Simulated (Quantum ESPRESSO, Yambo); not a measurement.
# WSeS (2H monolayer (Janus)): G0W0 with Yambo, start to end, part 2 of 3

How does a plane-wave GW calculation on WSeS (2H monolayer (Janus)) run from the first input to the gap?

Quantum ESPRESSO 7.5 and Yambo 5.3.0; PBE and many-body steps on it, plane waves. Known limits of the many-body steps: not at the basis limit; no spin-orbit coupling.

So far. Step 2 (Ground state): The gap is direct, at (0.333, 0.333, 0.000). Step 3 (Bands along the symmetry lines): The gap is 1.695 eV, as in the run before at this level.

## (4) Empty states on the mesh, 6×6×1 mesh, 101 bands

Level of this step: DFT, PBE, plane waves, norm-conserving pseudopotentials (Quantum ESPRESSO).

The sums over transitions need many empty states on a uniform mesh; this step solves for them.

Contents of pw.in:

```
&control
  calculation = 'nscf'
  prefix = 'x'
  outdir = 'o'
  pseudo_dir = 'pseudo'
/
&system
  ibrav = 0
  nat = 3
  ntyp = 3
  ecutwfc = 104.0
  nbnd = 101
  force_symmorphic = .true.
/
&electrons
  conv_thr = 1e-9
  electron_maxstep = 80
  diago_full_acc = .true.
  diago_thr_init = 5e-6
/
ATOMIC_SPECIES
  W 183.84 W.upf
  S 32.06 S.upf
  Se 78.971 Se.upf
CELL_PARAMETERS angstrom
  3.2527335269 -0.0000000002 0.0000000000
  -1.6263667633 2.8169498662 0.0000000000
  0.0000000000 0.0000000000 16.0000000000
ATOMIC_POSITIONS crystal
  W 0.3333333333 0.6666666667 0.5036869203
  S 0.6666666667 0.3333333333 0.5997416286
  Se 0.6666666667 0.3333333333 0.3965714510
K_POINTS automatic
  6 6 1 0 0 0
```

On the command line:

```bash
> OMP_NUM_THREADS=1 mpirun -n 4 pw.x -nk 4 -in pw.in > pw.out
```

What it wrote:

```text
[banner, memory and clock lines left out]
Program PWSCF v.7.5 starts

     Atomic positions and unit cell read from directory:
     o/x.save/

     Message from routine setup:
     using ibrav=0 with symmetry is DISCOURAGED, use correct ibrav instead

     G-vector sticks info

     bravais-lattice index     =            0
     lattice parameter (alat)  =       6.1468  a.u.
     unit-cell volume          =     989.3369 (a.u.)^3
     number of atoms/cell      =            3
     number of atomic types    =            3
     number of electrons       =        44.00
     number of Kohn-Sham states=          101
     kinetic-energy cutoff     =     104.0000  Ry
     charge density cutoff     =     416.0000  Ry
     Exchange-correlation= PBE
                           (   1   4   3   4   0   0   0)

     celldm(1)=   6.146776  celldm(2)=   0.000000  celldm(3)=   0.000000
     celldm(4)=   0.000000  celldm(5)=   0.000000  celldm(6)=   0.000000

     crystal axes: (cart. coord. in units of alat)
               a(1) = (   1.000000  -0.000000   0.000000 )
               a(2) = (  -0.500000   0.866025   0.000000 )
               a(3) = (   0.000000   0.000000   4.918940 )

     reciprocal axes: (cart. coord. in units 2 pi/alat)
               b(1) = (  1.000000  0.577350 -0.000000 )
               b(2) = (  0.000000  1.154701 -0.000000 )
               b(3) = ( -0.000000 -0.000000  0.203296 )
     Pseudo is Norm-conserving + core correction, Zval = 14.0
     Generated using ONCVPSP code by D. R. Hamann
     Using radial grid of 1396 points,  8 beta functions with:
     Pseudo is Norm-conserving + core correction, Zval =  6.0
     Generated using ONCVPSP code by D. R. Hamann
     Using radial grid of 1146 points,  6 beta functions with:
     Pseudo is Norm-conserving + core correction, Zval = 24.0
     Generated using ONCVPSP code by D. R. Hamann
     Using radial grid of 1214 points,  6 beta functions with:
     W                14.00   183.84000     W ( 1.00)
     S                 6.00    32.06000     S ( 1.00)
     Se               24.00    78.97100     Se( 1.00)

      6 Sym. Ops. (no inversion) found

   Cartesian axes

     site n.     atom                  positions (alat units)
         1        W      tau(   1) = (  -0.0000000   0.5773503   2.4776056  )
         2        S      tau(   2) = (   0.5000000   0.2886751   2.9500929  )
         3        Se     tau(   3) = (   0.5000000   0.2886751   1.9507110  )

     number of k points=     7
                       cart. coord. in units 2pi/alat
        k(    1) = (   0.0000000   0.0000000   0.0000000), wk =   0.0555556
        k(    2) = (   0.0000000   0.1924501   0.0000000), wk =   0.3333333
        k(    3) = (   0.0000000   0.3849002   0.0000000), wk =   0.3333333
        k(    4) = (  -0.0000000  -0.5773503   0.0000000), wk =   0.1666667
        k(    5) = (   0.1666667   0.2886751   0.0000000), wk =   0.3333333
        k(    6) = (   0.1666667   0.4811252   0.0000000), wk =   0.6666667
        k(    7) = (   0.3333333   0.5773503   0.0000000), wk =   0.1111111

     Dense  grid:   141497 G-vectors     FFT dimensions: (  40,  40, 200)

     The potential is recalculated from file :
     o/x.save/charge-density

     Starting wfcs are   27 randomized atomic wfcs +   74 random wfcs

     Band Structure Calculation

     End of band structure calculation

          k = 0.0000 0.0000 0.0000 ( 17583 PWs)   bands (ev):

  -206.3351-145.8337-145.8337-145.7891 -72.5243 -46.0289 -46.0289 -45.9901
   -45.9901 -45.9764 -36.7492 -36.6164 -36.6164 -13.2002 -11.7206  -4.6534
    -1.1561  -1.1561  -0.6767   0.2598   0.2598   1.4630   4.4247   4.4247
     4.6620   4.6620   5.8026   6.6161   6.7174   7.9295   9.6833   9.9978
[...]
35.9506  35.9506  36.6139  36.7922  37.0774

          k = 0.0000 0.1925 0.0000 ( 17645 PWs)   bands (ev):

  -206.3351-145.8337-145.8337-145.7891 -72.5213 -46.0289 -46.0276 -45.9906
[...]
35.8840  36.2868  36.4308  36.7393  37.0228

          k = 0.0000 0.3849 0.0000 ( 17727 PWs)   bands (ev):

  -206.3351-145.8337-145.8337-145.7891 -72.5153 -46.0289 -46.0251 -45.9916
[...]
32.1920  32.5612  33.3263  33.3459  34.0001  34.0636  34.0938  34.4376
    34.6101  35.1568  35.6022  35.8328  35.9567  36.6810  37.0337  37.1033
    37.4130  37.8279  38.1216  38.4557  38.8509

          k =-0.0000-0.5774 0.0000 ( 17688 PWs)   bands (ev):

     [... further k-points ...]

     highest occupied, lowest unoccupied level (ev):     1.5289    3.2240

     XML data file, pseudopotentials, collected wavefunctions
```

Wall time 38 s (4 MPI ranks of Arm Neoverse V1, shared host); peak memory 0.99 GiB.

This step gave:

```yaml
gap: 1.695 eV
k_of_the_valence_top: 0.3333, 0.3333, 0
k_of_the_conduction_bottom: 0.3333, 0.3333, 0
least_direct_gap: 1.695 eV
k_points_computed: 7
lowest_point_of_the_top_converged_band_above_the_valence_top: 35.49 eV
```

On this mesh the gap is 1.695 eV.

## (5) Conversion and set-up

This step: Yambo 5.3.0; conversion and set-up on PBE, plane waves, norm-conserving pseudopotentials.

The states are converted to the many-body program's format and the q mesh is built.

On the command line:

```bash
> (cd o/x.save; p2y > p2y.log; mv SAVE ../..); yambo > setup.log
```

What it wrote:

```text
 Yambo, version 5.3.0

 [02] CORE Variables Setup
 =========================

  [02.01] Unit cells
  ==================

  Cell kind             :  HCP
  Atoms in the cell     :  W  S  Se
  number of W  atoms    :  1
  number of S  atoms    :  1
  number of Se atoms    :  1

  List of atomic masses
  Mass of W     :  183.8400
  Mass of S     :  32.06000
  Mass of Se    :  78.97100

  List of atomic coordinates    : [cc]
  W1       : -0.11837E-09   3.5488       15.229      order 1
  S1       :   3.07339   1.77442  18.13356  order 2
  Se1       :   3.07339   1.77442  11.99058  order 3

  Alat factors          :   6.14678   5.32326  30.23562 [a.u.]
  Direct lattice volume :  989.3369 [a.u.]
  Direct lattice vectors:  A[ 1 ]  A[ 2 ]  A[ 3 ]
   A[ 1 ]:   1.0000     -0.70999E-10   0.0000      [iru]
    6.1468     -0.37795E-09   0.0000      [cc]
   A[ 2 ]: -0.500000  1.000000  0.000000  [iru]
  -3.073388  5.323264  0.000000  [cc]
   A[ 3 ]:  0.000000  0.000000  1.000000  [iru]
    0.00000   0.00000  30.23562  [cc]

  Recip. lattice volume :  0.250724 [a.u.]
  Recip. lattice vectors:  B[ 1 ]  B[ 2 ]  B[ 3 ]
   B[ 1 ]:  1.000000  0.500000  0.000000  [iku]
   1.022192  0.590163 -0.000000  [cc]
   B[ 2 ]:  0.70999E-10   1.0000       0.0000      [iku]
   0.72574E-10   1.1803      -0.0000      [cc]
   B[ 3 ]:  0.000000  0.000000  1.000000  [iku]
  -0.000000 -0.000000  0.207807  [cc]

  [02.02] Symmetries
  ==================

  Inversion symmetry    : yes
  Spatial inversion     : no
  Inversion index       :   7
  K-space Time-reversal : yes
  Magnetic symmetries   : no
  Time-reversal derived K-space symmetries:   7  12
  Group table correct   : yes
  Symmetries units      :  [cc]

   [S  1]:   1.0000      0.50937E-26   0.0000     -0.10995E-15   1.0000       0.0000       0.0000       0.0000       1.0000
   [S  2]: -0.500000  0.866025  0.000000 -0.866025 -0.500000  0.000000  0.000000  0.000000  1.000000
   [S  3]: -0.500000 -0.866025  0.000000  0.866025 -0.500000  0.000000  0.000000  0.000000  1.000000
   [S  4]:  -1.0000      0.12297E-09   0.0000      0.10650E-09   1.0000       0.0000       0.0000       0.0000       1.0000
   [S  5]:  0.500000  0.866025  0.000000  0.866025 -0.500000  0.000000  0.000000  0.000000  1.000000
   [S  6]:  0.500000 -0.866025  0.000000 -0.866025 -0.500000  0.000000  0.000000  0.000000  1.000000
   [S* 7]:  -1.0000     -0.50937E-26  -0.0000      0.10995E-15  -1.0000      -0.0000      -0.0000      -0.0000      -1.0000
   [S* 8]:  0.500000 -0.866025 -0.000000  0.866025  0.500000 -0.000000 -0.000000 -0.000000 -1.000000
   [S* 9]:  0.500000  0.866025 -0.000000 -0.866025  0.500000 -0.000000 -0.000000 -0.000000 -1.000000
   [S*10]:   1.0000     -0.12297E-09  -0.0000     -0.10650E-09  -1.0000      -0.0000      -0.0000      -0.0000      -1.0000
   [S*11]: -0.500000 -0.866025 -0.000000 -0.866025  0.500000 -0.000000 -0.000000 -0.000000 -1.000000
[...]
K/Q-points units:
  rlu = crystal or reduced units; cc = cartesian coordinates; iku = interal k-units

  K [1]          [rlu]:  0.000000  0.000000  0.000000
         WF components:  17583
  K [2]          [rlu]: -0.73113E-26  0.16667       0.0000
         WF components:  17645
  K [3]          [rlu]:  0.16411E-26  0.33333       0.0000
         WF components:  17727
  K [4]          [rlu]:  0.72858E-26 -0.50000       0.0000
         WF components:  17688
  K [5]          [rlu]:  0.166667  0.166667  0.000000
         WF components:  17730
  K [6]          [rlu]:  0.166667  0.333333  0.000000
         WF components:  17757
  K [7]          [rlu]:  0.333333  0.333333  0.000000
         WF components:  17778

  [02.05] Energies & Occupations
  ==============================

  [X] === General ===
  [X] Electronic Temperature                        :  0.000000  0.000000 [eV K]
  [X] Bosonic    Temperature                        :  0.000000  0.000000 [eV K]
  [X] Finite Temperature mode                       : no
  [X] El. density                                   :  0.30013E+24 [cm-3]
  [X] Fermi Level                                   :  1.528942 [eV]

  [X] === Gaps and Widths ===
  [X] Conduction Band Min                           :  1.695091 [eV]
  [X] Valence Band Max                              :  0.000000 [eV]
  [X] Filled Bands                                  :  22
  [X] Empty Bands                                   :   23  101
  [X] Direct Gap                                    :  1.695091 [eV]
  [X] Direct Gap localized at k                     :   7
  [X] Indirect Gap                                  :  1.695091 [eV]
  [X] Indirect Gap between kpts                     :   7   7
  [X] Last valence band width                       :  1.114507 [eV]
  [X] 1st conduction band width                     :  1.200672 [eV]

  E @ K [1]:  [eV]
  -207.8640 -147.3626 -147.3626 -147.3181  -74.0532  -47.5578  -47.5578  -47.5191
[...]
occ @ K [1]
[...]
E @ K [2]:  [eV]
[...]
occ @ K [2]
[...]
E @ K [3]:  [eV]
[...]
occ @ K [3]
[...]
E @ K [4]:  [eV]
[...]
occ @ K [4]
[...]
E @ K [5]:  [eV]
[...]
occ @ K [5]
[...]
E @ K [6]:  [eV]
[...]
occ @ K [6]
[...]
E @ K [7]:  [eV]
[...]
occ @ K [7]
[...]
0.000000  0.000000  0.000000  0.000000  0.000000  0.000000  0.000000  0.000000
   0.000000  0.000000  0.000000  0.000000  0.000000  0.000000  0.000000  0.000000

 [03] Transferred momenta grid and indexing
 ==========================================

 IBZ Q-points                                      :   7
 BZ  Q-points                                      :   36

 K/Q-points units:
 rlu = crystal or reduced units; cc = cartesian coordinates; iku = interal k-units

 Q [1]          [rlu]:  0.000000  0.000000  0.000000
 Q [2]          [rlu]: -0.21160E-16  0.16667       0.0000
 Q [3]          [rlu]: -0.42320E-16  0.33333       0.0000
 Q [4]          [rlu]:  0.63480E-16 -0.50000       0.0000
 Q [5]          [rlu]:  0.166667  0.166667  0.000000
 Q [6]          [rlu]:  0.166667  0.333333  0.000000
 Q [7]          [rlu]:  0.333333  0.333333  0.000000

  [03.01] X indexes
  =================

   [03.01.01] Sigma indexes
   ========================

 [06] Game Over & Game summary
```

(Continued in part 3 of 3.)

[Paths, hosts, dates, memory and timing lines, banners, echoed tables and standing remarks are left out of the program output.]

[Logs are printed without paths, hosts, clocks, repeated set-up lines and the standing remarks that a program may print on its own settings, such as how far it seeks lower states.]

[Runs of the session that timed out or met a known fault of the program may be left out.]

[Hosts, paths, dates, database ids (printed as entryN), source tags and the programs' standing remarks are cut or masked in the printed files.]
